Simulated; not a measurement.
# 1T-SbTeI monolayer in a perpendicular field, part 2 of 2

What dipole does a perpendicular field induce in the 1T-SbTeI monolayer, and does the gap follow? A positive field points along +c.

Plane-wave DFT, PBE-D3(BJ), built-in PAW (set soft_1); PAW set soft_1.

So far. Step 2 (Relaxing the slab): The lattice constant a goes from 4.277 to 4.241 Å.

### 3. Atoms held, field 0

A sawtooth potential applies the field, turning back in the middle of the vacuum. With the dipole correction the typed value is the field outside the slab. The induced dipole is small, so the SCF threshold is tight.

The cell differs from the one that the last finished run ended in (c 37.227 → 21.746 Å).

Contents of input.yaml:

```yaml
crystal:
  lattice:
    - [4.2407314205, 0.0, 0.0]
    - [-2.1203657102, 3.6725811407, 0.0]
    - [0.0, 0.0, 21.7458158813]
  atoms:
    - { symbol: I, position: [0.6666666667, 0.3333333333, 0.4138727215] }
    - { symbol: Sb, position: [0.0, 0.0, 0.5079059855] }
    - { symbol: Te, position: [0.3333333333, 0.6666666667, 0.5861272785] }
kpoints:
  mp_grid: { grid: [12, 12, 1] }
  band_path:
    path: [[0, 0, 0], [0.5, 0, 0], [0.33333333, 0.33333333, 0], [0, 0, 0]]
    npoints: 16
hamiltonian:
  xc: pbe
  dispersion: d3bj
  pseudopotentials: { kind: paw, paw: { folder: soft_1 } }
scf:
  occupations: { method: fermi_dirac, width: 0.02585 }
  convergence: { dr2_threshold: 1.0e-10 }
efield:
  axis: 3
  dipole_correction: true
  ramp_position: 0.97
  ramp_width: 0.06
  amplitude: 0
output:
  dos: { projected: true, e_range: [-6, 5] }
  write_potential: true
  write_density: true
  volumetric_format: npy
  elf: true
```

Launch:

```sh
$ dft run input.yaml --threads 2 --pin off --max-ram 3072MiB --backend cpu --events-out ev --progress --plain --runs-dir out
```

Numbers of over 12 decimals in the logs are rounded to 6 here.

Output:

```text
[...]
Crystal: 3 atoms, lattice volume = 338.679 Å³
Basis set: ecut = 420 eV, 6583 PW (Γ)
Bands: 29, of which v1, the nominal top of the filled ones, is band 24 counted from 1 (23 counted from 0)
Symmetry: 6 space group operations
[...]
k-points: 19 of 144 (time reversal used)
[...]
SCF iter   1: F=—  HF=-20979.347849 eV  |F-HF|=—  |Δ(HF+E_count)|=         —  Δρ=9.28e-3  dr2=6.73e-1  ethr=1.49e-3  p=-0.000 e·Å  D=-1.52e-7 V/Å  ΔV_dip=0.00 eV  dr2_dipole=2.04e-2  V_vac-E_F(+/−)=4.73/4.73 eV  ⟨swp⟩=1.2  Hψ=3988  notcnv=0
efield: sawtooth ramp at fractional position 0.9700 (set: `efield.ramp_position`, or a place that a band, a saddle search or an elastic batch's reference lends), width 0.0600; the density the first Hamiltonian is built on has a dipole p = -0.000 e·Å; the dipole correction subtracts the counter field D = -1.52e-7 V/Å, which shifts the + side's vacuum level by +0.00 eV against the − side's; the planar-averaged density in the ramp window peaks in size at 2.4e-6 e/Å³
[...]
SCF iter   2: F=—  HF=-20979.249707 eV  |F-HF|=—  |Δ(HF+E_count)|=   9.81e-2  Δρ=4.61e-3  dr2=3.00e-1  ethr=1.40e-3  p=0.072 e·Å  D=3.84e-2 V/Å  ΔV_dip=-0.84 eV  dr2_dipole=6.48e-2  V_vac-E_F(+/−)=4.55/5.38 eV  ⟨swp⟩=3.6  Hψ=1373  notcnv=0  defer=14
[...]
SCF iter  12: F=-20979.220390 eV  HF=-20979.220390 eV  |F-HF|=3.64e-11  |Δ(HF+E_count)|=  7.64e-11  Δρ=8.01e-8  dr2=4.10e-11  ethr=1.00e-12  p=0.039 e·Å  D=2.10e-2 V/Å  ΔV_dip=-0.46 eV  dr2_dipole=1.24e-12  V_vac-E_F(+/−)=4.43/4.88 eV  ⟨swp⟩=10.8  Hψ=2322  notcnv=0
SCF 1 converged in 12 iterations: F = -20979.220390 eV  dr2 = 4.10e-11
[...]
NSCF: frozen V_eff on 49 k-points
efield: sawtooth ramp at fractional position 0.9700 (kept from the solve that this one continues, or follows in the run), width 0.0600; the density the first Hamiltonian is built on has a dipole p = 0.039 e·Å; the dipole correction subtracts the counter field D = 2.10e-2 V/Å, which shifts the + side's vacuum level by -0.46 eV against the − side's; the planar-averaged density in the ramp window peaks in size at 2.3e-6 e/Å³
WARN: The output density's exchange-correlation potential varies sharply where the density is thin. Do not read a vacuum level from v_tot or v_xc, or from such a field of the output density. On a cell that repeats whose density bears no net charge and no dipole along the vacuum's axis use v_es (v_loc + v_h of the components); under efield.dipole_correction with no amplitude use v_es + v_field, which holds any externa [...]
SCF converged after 12 iterations
Free energy (F): -20979.220390 eV
[...]
Internal energy: -20979.220390 eV  (E = F + TS)
E sigma→0 (E₀):  -20979.220390 eV
Fermi energy:    -0.636049 eV
Dipole field:    D = 0.021011 V/Å  (p = 0.039325 e·Å, saw-weighted, corrected)
Work function:   Φ+ = 4.4266 eV   Φ− = 4.8835 eV
Levels:          The Fermi level and band energies are counted from a zero that moves with the ramp; work functions are not
[...]
--- Band table (eV; the first three rows and the last of 19) ---
  k-point 0: bands = [... 20 lower, -2.6809, -2.0768, -2.0768, -1.8099, -0.0280, 0.5307, 0.5307, 3.2631, ... 1 higher]
  k-point 1: bands = [... 20 lower, -2.8420, -2.4307, -2.0613, -1.4563, 0.2112, 0.6096, 0.6443, 3.3601, ... 1 higher]
  k-point 2: bands = [... 20 lower, -3.1733, -2.8817, -2.0966, -1.3502, 0.3018, 0.9099, 1.2095, 3.5535, ... 1 higher]
  k-point 18: bands = [... 20 lower, -4.8712, -3.0213, -2.8824, -1.9696, 1.0992, 1.6096, 1.9571, 5.2529, ... 1 higher]
```

The job ended after 25 s (2 threads of Arm Neoverse V1, shared host; peak memory 0.65 GiB).

Numbers from this step:

```
gap on the k-mesh                  : 1.266 eV
dipole along the normal            : 0.03933 e·Å
gap along the path                 : 1.266 eV
smallest direct gap along the path : 1.576 eV
step between the vacuum levels     : -0.4569 eV
ionisation energy, upper face      : 5.084 eV
electron affinity, upper face      : 3.819 eV
ionisation energy, lower face      : 5.541 eV
gap, the smaller of path and mesh  : 1.266 eV
```

Running mean over a fixed 2.8 Å (it still follows the layers) of the planar mean; the ramp of the sawtooth is left out. Electron's electrostatic potential energy less the Fermi level against z:

z (Å), electron's electrostatic potential energy less the Fermi level (eV) and a bar from the least value:
```
        3       4.88 ##############################
        4       4.88 ##############################
        5       4.88 ##############################
        6       4.83 ##############################
        7       3.88 ###########################
        8       0.52 #################
        9      -2.09 #########
       10      -4.50 ##
       11      -4.76 #
       12      -5.23 
       13      -2.18 #########
       14       1.17 ###################
       15       3.89 ###########################
       16       4.39 #############################
       17       4.42 #############################
       18       4.43 #############################
```

The density of states has structure finer than the step of the table below, so its rows give means over 0.2 eV, whole bins alone (the curve runs from -6 to 2.6 eV). Peaks (eV: height): -4.76: 9.21, -2.36: 8.61, -2.28: 8.35, -2.20: 6.35, -1.97: 6.02, 1.99: 6.37, 2.22: 11.6.

Table of density of states by energy, zero at the Fermi level of the run, which the smearing sets inside the gap; means over each step:

| energy (eV) | density of states (states/eV a cell) |
| --- | --- |
| -5.2 | 0 |
| -5.0 | 1.63 |
| -4.8 | 3.49 |
| -4.6 | 1.50 |
| -4.4 | 1.95 |
| -4.2 | 2.04 |
| -4.0 | 2.41 |
| -3.8 | 3.57 |
| -3.6 | 3.22 |
| -3.4 | 3.13 |
| -3.2 | 2.17 |
| -3.0 | 1.96 |
| -2.8 | 1.47 |
| -2.6 | 1.91 |
| -2.4 | 5.83 |
| -2.2 | 4.65 |
| -2.0 | 3.89 |
| -1.8 | 3.76 |
| -1.6 | 2.95 |
| -1.4 | 2.30 |
| -1.2 | 2.64 |
| -1.0 | 1.67 |
| -0.8 | 1.89 |
| -0.6 | 0.287 |
| -0.4 | 0 |
| -0.2 | 0 |
| 0.0 | 0 |
| 0.2 | 0 |
| 0.4 | 0 |
| 0.6 | 0.0316 |
| 0.8 | 0.353 |
| 1.0 | 1.05 |
| 1.2 | 2.63 |
| 1.4 | 4.48 |
| 1.6 | 3.66 |
| 1.8 | 2.08 |
| 2.0 | 4.99 |
| 2.2 | 7.81 |
| 2.4 | 2.04 |

Projected DOS per atom over height of the atomic layer and energy from the Fermi level. Layers: I Sb Te from below.

Ten even steps from '0' (0.00 states/eV) to '9' (2.80 states/eV), each cell a mean:
```
142
296
163
162
010
000
000
000
101
313
414
705
917
312
221
432
432
232
232
111
000
000
```
Columns: height of the atomic layer (Å) from 9 to 12.7 (not evenly spaced); rows upwards: energy from the Fermi level (eV) from -5.96 to 2.59.

Electronic bands along the path, in eV, zero at the Fermi level of the run, which the smearing sets inside the gap:

| point | band 21 | band 22 | band 23 | band 24 | band 25 | band 26 | band 27 | band 28 |
| --- | --- | --- | --- | --- | --- | --- | --- | --- |
| Γ | -2.04 | -1.44 | -1.44 | -1.17 | 0.61 | 1.17 | 1.17 | 3.90 |
| halfway | -2.88 | -2.32 | -1.56 | -1.07 | 1.15 | 1.81 | 2.21 | 4.17 |
| M | -3.39 | -2.41 | -1.80 | -1.76 | 1.23 | 2.09 | 2.12 | 3.64 |
| halfway | -3.74 | -2.32 | -2.24 | -1.34 | 1.70 | 2.10 | 2.24 | 4.27 |
| K | -4.24 | -2.39 | -2.25 | -1.33 | 1.74 | 2.25 | 2.59 | 5.89 |
| halfway | -2.95 | -2.27 | -1.97 | -0.84 | 1.34 | 1.94 | 2.22 | 4.40 |
| Γ | -2.04 | -1.44 | -1.44 | -1.17 | 0.61 | 1.17 | 1.17 | 3.90 |

Valence density in the ca plane at fractional y = 0.000, with atoms of Sb within 0.2 Å of it. It is the smooth field of the valence electrons, not physical close to the nuclei.

Ten steps, logarithmic in the rise over the least value, from '0' (0 e/Å³) to '9' (13 e/Å³), each cell a mean:
```
00000000000000000000013689742100000000000000
00000000000000000000112466531100000000000000
00000000000000000011111223221110000000000000
00000000000000000112111111111211000000000000
00000000000000000122211101112221100000000000
00000000000000001122221000112221100000000000
00000000000000000122211111112221100000000000
00000000000000000111111122221111000000000000
00000000000000000001112344321110000000000000
00000000000000000000013578632100000000000000
00000000000000000000013799842100000000000000
```
Columns run along c (16.0 Å, from fractional 0.09 to 0.83 of the cell), rows up along a (4.2 Å). Atoms in or near the plane, at fractional coordinates: Sb at (0.51, 0.00).

ELF in the ca plane at fractional y = 0.000, with atoms of Sb within 0.2 Å of it. It is the smooth field of the valence electrons, not physical close to the nuclei.

Ten even steps from '0' (0.00) to '9' (0.77), each cell a mean:
```
00000000000000014641024421000000000000000000
00000000000011113554344432110000000000000000
00000000001345543455555555542100000000000000
00000000013689986333445778875310000000000000
00000000125899998521136788887521000000000000
00000000135899998521136778997531000000000000
00000000024799997422246788886420000000000000
00000000012577764344555667654210000000000000
00000000000123323455555543321000000000000000
00000000000000013552134421100000000000000000
00000000000000014631114421000000000000000000
```
Columns run along c (16.0 Å, from fractional 0.18 to 0.91 of the cell), rows up along a (4.2 Å). Atoms in or near the plane, at fractional coordinates: Sb at (0.51, 0.00).

Electrostatic potential energy in the ca plane at fractional y = 0.000, with atoms of Sb within 0.2 Å of it. With pseudopotentials it is smooth inside the atoms' cores, unlike the true potential.

Values in eV, 6 rows by 16 columns, each cell a mean:
```
  4   4   4   4   4   2 -18 -35 -10   2   4   4   4   4   4   4
  4   4   4   4   3   1  -3 -10  -1   1   3   4   4   4   4   4
  4   4   4   4   1  -2   1   1  -2  -2   3   4   4   4   4   4
  4   4   4   4   2  -1   1   0  -1  -1   3   4   4   4   4   4
  4   4   4   4   3   2  -6 -19  -3   2   3   4   4   4   4   4
  4   4   4   4   4   2 -21 -35 -13   2   4   4   4   4   4   4
```
Columns run along c (16.0 Å, from fractional 0.18 to 0.91 of the cell; values clipped at the 3rd and 97th percentile), rows up along a (4.2 Å). Atoms in or near the plane, at fractional coordinates: Sb at (0.51, 0.00).

The gap is 1.27 eV, with the valence edge 5.08 eV and the conduction edge 3.82 eV under the upper vacuum level. Spin-orbit coupling, left out in this run, matters for the bands of elements this heavy.

### 4. Single point, field 0.1 V/Å

input.yaml: that of step 3 with these lines changed.

```diff
@@ -24,7 +24,6 @@
   dipole_correction: true
-  ramp_position: 0.97
-  ramp_width: 0.06
-  amplitude: 0
+  ramp_position: 0.9577
+  ramp_width: 0.0842
+  amplitude: 0.1
 output:
-  dos: { projected: true, e_range: [-6, 5] }
   write_potential: true
@@ -32,2 +31 @@
   volumetric_format: npy
-  elf: true
```

Output:

```text
[...]
Crystal: 3 atoms, lattice volume = 338.679 Å³
Basis set: ecut = 420 eV, 6583 PW (Γ)
Bands: 29, of which v1, the nominal top of the filled ones, is band 24 counted from 1 (23 counted from 0)
Symmetry: 6 space group operations
[...]
k-points: 19 of 144 (time reversal used)
[...]
k-point 0: bands = [... 20 lower, -2.6782, -2.0732, -2.0732, -1.7964, -0.0249, 0.5373, 0.5373, 3.3886, ... 1 higher]
  k-point 1: bands = [... 20 lower, -2.8388, -2.4274, -2.0583, -1.4477, 0.2174, 0.6146, 0.6511, 3.5083, ... 1 higher]
  k-point 2: bands = [... 20 lower, -3.1694, -2.8769, -2.0944, -1.3441, 0.3089, 0.9168, 1.2165, 3.6880, ... 1 higher]
  k-point 18: bands = [... 20 lower, -4.8669, -3.0236, -2.8756, -1.9665, 1.1070, 1.6193, 1.9664, 5.2836, ... 1 higher]
[key lines of the parts left out:]
SCF converged after 12 iterations
Free energy (F): -20979.226956 eV
Fermi energy:    -0.631287 eV
Dipole field:    D = 0.049144 V/Å  (p = 0.091980 e·Å, saw-weighted, corrected)
```

Run time: 24 s. Hardware: 2 threads; peak memory 0.59 GiB; 48 s of CPU time.

The dipole is 0.0920 e·Å, 0.0527 e·Å from its value without field, and the gap 1.262 eV.

### 5. Atoms held, field -0.1 V/Å

input.yaml: that of step 4 with these lines changed.

```diff
@@ -26,3 +26,3 @@
   ramp_width: 0.0842
-  amplitude: 0.1
+  amplitude: -0.1
 output:
```

Output:

```text
[...]
Crystal: 3 atoms, lattice volume = 338.679 Å³
Basis set: ecut = 420 eV, 6583 PW (Γ)
Bands: 29, of which v1, the nominal top of the filled ones, is band 24 counted from 1 (23 counted from 0)
Symmetry: 6 space group operations
[...]
k-points: 19 of 144 (time reversal used)
[...]
k-point 0: bands = [... 20 lower, -2.6849, -2.0816, -2.0816, -1.8247, -0.0325, 0.5229, 0.5229, 3.0356, ... 1 higher]
  k-point 1: bands = [... 20 lower, -2.8466, -2.4353, -2.0655, -1.4661, 0.2035, 0.6032, 0.6364, 3.1244, ... 1 higher]
  k-point 2: bands = [... 20 lower, -3.1785, -2.8876, -2.1000, -1.3576, 0.2931, 0.9017, 1.2011, 3.3377, ... 1 higher]
  k-point 18: bands = [... 20 lower, -4.8768, -3.0204, -2.8904, -1.9740, 1.0900, 1.5984, 1.9465, 5.2152, ... 1 higher]
[key lines of the parts left out:]
SCF converged after 12 iterations
Free energy (F): -20979.219092 eV
Fermi energy:    -0.642112 eV
Dipole field:    D = -0.007141 V/Å  (p = -0.013366 e·Å, saw-weighted, corrected)
```

It took 24 s on 2 threads; peak memory 0.59 GiB; 47 s of CPU time.

The dipole is -0.0134 e·Å, -0.0527 e·Å from its value without field, and the gap 1.269 eV.

### 6. Response, atoms held

This step: plane-wave DFT, PBE-D3(BJ), built-in PAW (set soft_1); response to a field along the normal, atoms held; PAW set soft_1.

The dipoles give the slope, and the difference of two potentials shows where the field is screened.

Numbers from this step:

```
equivalent conductor thickness p/(ε₀AE) : 6.120 Å
distance between the outer atoms        : 3.746 Å
```

Dipole of the cell against applied field:

| applied field (V/Å) | dipole of the cell (e·Å) |
| --- | --- |
| -0.1000 | -0.0134 |
| 0.0000 | 0.0393 |
| 0.1000 | 0.0920 |

Local field over the applied field, running mean. From the potentials at -0.1 and 0.1 V/Å; running mean over 2.5 Å. Local field over applied field against z:

z (Å), local field over applied field and a bar:
```
      4.5      0.999 ##############################
      5.0      0.995 ##############################
      5.5      0.986 ##############################
      6.0      0.961 #############################
      6.5      0.900 ###########################
      7.0      0.784 #######################
      7.5      0.625 ###################
      8.0      0.448 #############
      8.5      0.280 ########
      9.0      0.146 ####
      9.5      0.073 ##
     10.0      0.043 #
     10.5      0.027 
     11.0      0.017 
     11.5      0.016 
     12.0      0.027 
     12.5      0.069 ##
     13.0      0.173 #####
     13.5      0.328 ##########
     14.0      0.503 ###############
     14.5      0.675 ####################
     15.0      0.821 #########################
     15.5      0.919 ############################
     16.0      0.967 #############################
     16.5      0.987 ##############################
     17.0      0.995 ##############################
     17.5      0.998 ##############################
```

Electrons, planar mean, per unit field. The induced electron density by z:

| z (Å) | induced electron density (e/Å³ per V/Å) |
| --- | --- |
| 4.5 | 5.9e-6 |
| 5.0 | 1.9e-5 |
| 5.5 | 6.0e-5 |
| 6.0 | 1.8e-4 |
| 6.5 | 5.1e-4 |
| 7.0 | 0.00129 |
| 7.5 | 0.00269 |
| 8.0 | 0.00337 |
| 8.5 | 0.00171 |
| 9.0 | 7.9e-4 |
| 9.5 | 2.2e-4 |
| 10.0 | -2.2e-4 |
| 10.5 | -1.9e-4 |
| 11.0 | 4.5e-4 |
| 11.5 | 5.0e-4 |
| 12.0 | -3.5e-4 |
| 12.5 | -4.9e-4 |
| 13.0 | -0.00122 |
| 13.5 | -0.00227 |
| 14.0 | -0.00324 |
| 14.5 | -0.00214 |
| 15.0 | -0.00101 |
| 15.5 | -4.1e-4 |
| 16.0 | -1.6e-4 |
| 16.5 | -5.8e-5 |
| 17.0 | -2.0e-5 |
| 17.5 | -6.8e-6 |

The smaller of the gaps on the path and on the k-mesh, counted as 0 under 0.03 eV. The gap by applied field:

| applied field (V/Å) | gap (eV) |
| --- | --- |
| -0.1000 | 1.27 |
| 0.0000 | 1.27 |
| 0.1000 | 1.26 |

By hand: between -0.1 and 0.1 V/Å the dipole changes by 0.1053 e·Å, a slope of 0.5267 e·Å²/V. A perfect conductor of thickness t has p = ε₀AEt, so t = 180.95 × 0.5267 / 15.574 = 6.12 Å (e/ε₀ = 180.95 V·Å, A in Å²).

The induced dipole is that of a conductor 6.12 Å thick.

### 7. Results

```json
{
  "gap without field": "1.27 eV",
  "ionisation energy, upper face": "5.08 eV",
  "electron affinity, upper face": "3.82 eV",
  "step between the vacuum levels": "-0.457 eV",
  "equivalent conductor thickness, atoms held": "6.12 Å"
}
```

**Reading.** The induced dipole equals that of a perfect conductor 6.12 Å thick, while the outer atoms lie 3.75 Å apart; an out-of-plane ε follows only once a thickness t is chosen, by 1 − 1/ε = 6.12 Å / t. The two faces differ: the vacuum level above lies 0.46 eV lower than the one below. The gap stays within 0.01 eV of 1.27 eV over the fields run, up to 0.1 V/Å in size. Semilocal functionals give gaps that are too small, and excitons are not included. Spin-orbit coupling is left out, which matters for the bands of elements this heavy.

[Logs are printed without paths, hosts, clocks, repeated set-up lines and the standing remarks that a program may print on its own settings, such as how far it seeks lower states.]

[Hosts, paths, dates, database ids (printed as entryN), source tags and the programs' standing remarks are cut or masked in the printed files.]

[Maps of the electrostatic potential energy from the program leave out the sawtooth potential of an applied field or a dipole correction, so their vacuum need not be flat; planar profiles and work functions include it.]

[The density of states shown here was stored with 400 of the rows of the run's finer table, so its peaks can read low, often by over a quarter, or be missed, and its means over a window can be off by a tenth or more.]
